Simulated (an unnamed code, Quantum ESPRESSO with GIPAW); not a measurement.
# From 11B NMR to local structure in B14MgO22

The model is a borate glass of 37 atoms, B14MgO22, relaxed by DFT. Its 11B parameters were calculated by GIPAW (PBE, shifts against BF3·OEt2), field gradients by PAW.

Simulated spectrum: 11B fast MAS, 18.8 T (256.9 MHz), central transition to second order, lines broadened by 1.8 ppm; rigid lattice, with dipolar and J couplings and satellite transitions left out.

δ (ppm), intensity and a bar:
```
     24.3       0.00 
     23.3       0.00 
     22.3       0.00 
     21.4       0.00 
     20.4       0.00 
     19.4       0.01 
     18.5       0.01 
     17.5       0.02 #
     16.5       0.06 ##
     15.6       0.13 ####
     14.6       0.21 ######
     13.6       0.36 ###########
     12.7       0.61 ##################
     11.7       0.85 ##########################
     10.8       0.99 ##############################
     10.3       1.00 ##############################
      9.8       0.99 ##############################
      8.8       0.90 ###########################
      7.9       0.68 ####################
      6.9       0.43 #############
      5.9       0.21 ######
      5.0       0.08 ##
      4.0       0.03 #
      3.0       0.02 
      2.1       0.01 
      1.1       0.01 
      0.1       0.05 ##
     -0.8       0.20 ######
     -1.3       0.24 #######
     -1.8       0.19 ######
     -2.8       0.04 #
     -3.7       0.01 
     -4.7       0.00 
     -5.7       0.00 
     -6.6       0.00 
     -7.6       0.00 
     -8.5       0.00 
     -9.4       0.00
```

Well-separated maxima, weaker and overlapping ones left out (ppm: height): 10.3: 1.00, -1.3: 0.24.

| line | δ_iso (ppm) | span on the shift scale (ppm) | \|C_Q\| (MHz) | η_Q |
| --- | --- | --- | --- | --- |
| 1 | 17.0 | 18.3 | 2.73 | 0.22 |
| 2 | 15.2 | 19.1 | 2.54 | 0.24 |
| 3 | 13.9 | 74.6 | 2.21 | 0.76 |
| 4 | 13.7 | 15.3 | 2.52 | 0.14 |
| 5 | 13.6 | 11.6 | 2.52 | 0.10 |
| 6 | 13.1 | 24.0 | 2.66 | 0.12 |
| 7 | 12.3 | 18.6 | 2.62 | 0.13 |
| 8 | 12.2 | 10.1 | 2.65 | 0.12 |
| 9 | 12.0 | 10.5 | 2.37 | 0.19 |
| 10 | 11.5 | 48.0 | 2.18 | 0.34 |
| 11 | 10.4 | 10.3 | 2.37 | 0.09 |
| 12 | 10.1 | 20.7 | 2.24 | 0.22 |
| 13 | 8.7 | 22.9 | 2.09 | 0.38 |
| 14 | -1.1 | 11.3 | 0.65 | 0.49 |

Which structural unit stands behind each line?

In the model: B[3]: lines 1, 2, 3, 4, 5, 6, 7, 8, 9, 10, 11, 12, 13; B[4]: line 14. The classes stand apart in shift or in quadrupolar coupling.

| atom | surroundings | further | mean bond (Å) | bridge angle (°) | δ_iso (ppm) |
| --- | --- | --- | --- | --- | --- |
| B10 | B[3] | next 3 B | 1.380 | 121 | 17.0 |
| B8 | B[3] | next 3 B | 1.370 | 129 | 15.2 |
| B3 | B[3] | next 2 B | 1.383 | 130 | 13.9 |
| B1 | B[3] | next 3 B | 1.371 | 132 | 13.7 |
| B14 | B[3] | next 3 B | 1.369 | 127 | 13.6 |
| B9 | B[3] | next 3 B | 1.385 | 130 | 13.1 |
| B6 | B[3] | next 3 B | 1.371 | 133 | 12.3 |
| B5 | B[3] | next 3 B | 1.375 | 132 | 12.2 |
| B11 | B[3] | next 3 B | 1.372 | 135 | 12.0 |
| B12 | B[3] | next 3 B | 1.395 | 136 | 11.5 |
| B2 | B[3] | next 3 B | 1.375 | 141 | 10.4 |
| B13 | B[3] | next 3 B | 1.374 | 141 | 10.1 |
| B4 | B[3] | next 3 B | 1.371 | 139 | 8.7 |
| B7 | B[4] | next 4 B | 1.493 | 136 | -1.1 |

Higher coordination shields B: the mean shift drops by 14 ppm for each further neighbour, judged on single atoms in some classes. Planar BO3 has the far larger coupling (P_Q 2.5 against 0.7 MHz), which broadens its line and pulls it towards the narrow BO4 line, the more so the weaker the magnet. Over the 13 sites of class B[3], δ_iso falls with the mean bridging angle, by 0.36 ppm for each degree (correlation -0.92). A cell this small, quenched at 20 K/ps, samples local units but gives no reliable shares of them. Strain and the lack of motion tend to raise the couplings of tetrahedral and modifier sites above measured ones. The k mesh (2×2×2, shifted) is coarse and was not converged for this cell. The reference line of 11B has a scatter of 0.19 ppm.

Wall times in the study that this comes from, which may hold more runs than are used here (PBE, MgB14O22, 37 atoms, k-mesh 2×2×2), on shared hosts:

| program | run | cutoff | hardware | wall time |
| --- | --- | --- | --- | --- |
| unnamed code | SCF and fields at the nuclei | 420 eV | 4 threads of Arm Neoverse V1 | 14 s |

Each time is that of one step. Some steps read the files of earlier runs, which need not all be listed here.

[Logs are printed without paths, hosts, clocks, repeated set-up lines and the standing remarks that a program may print on its own settings, such as how far it seeks lower states.]

[Hosts, paths, dates, database ids (printed as entryN), source tags and the programs' standing remarks are cut or masked in the printed files.]

[Where a shifted k mesh is named, it is that of the shielding runs; field gradients and relaxations by the unnamed code can have run on the unshifted mesh.]

[This study's Quantum ESPRESSO runs used a patched development version (8.0dev).]
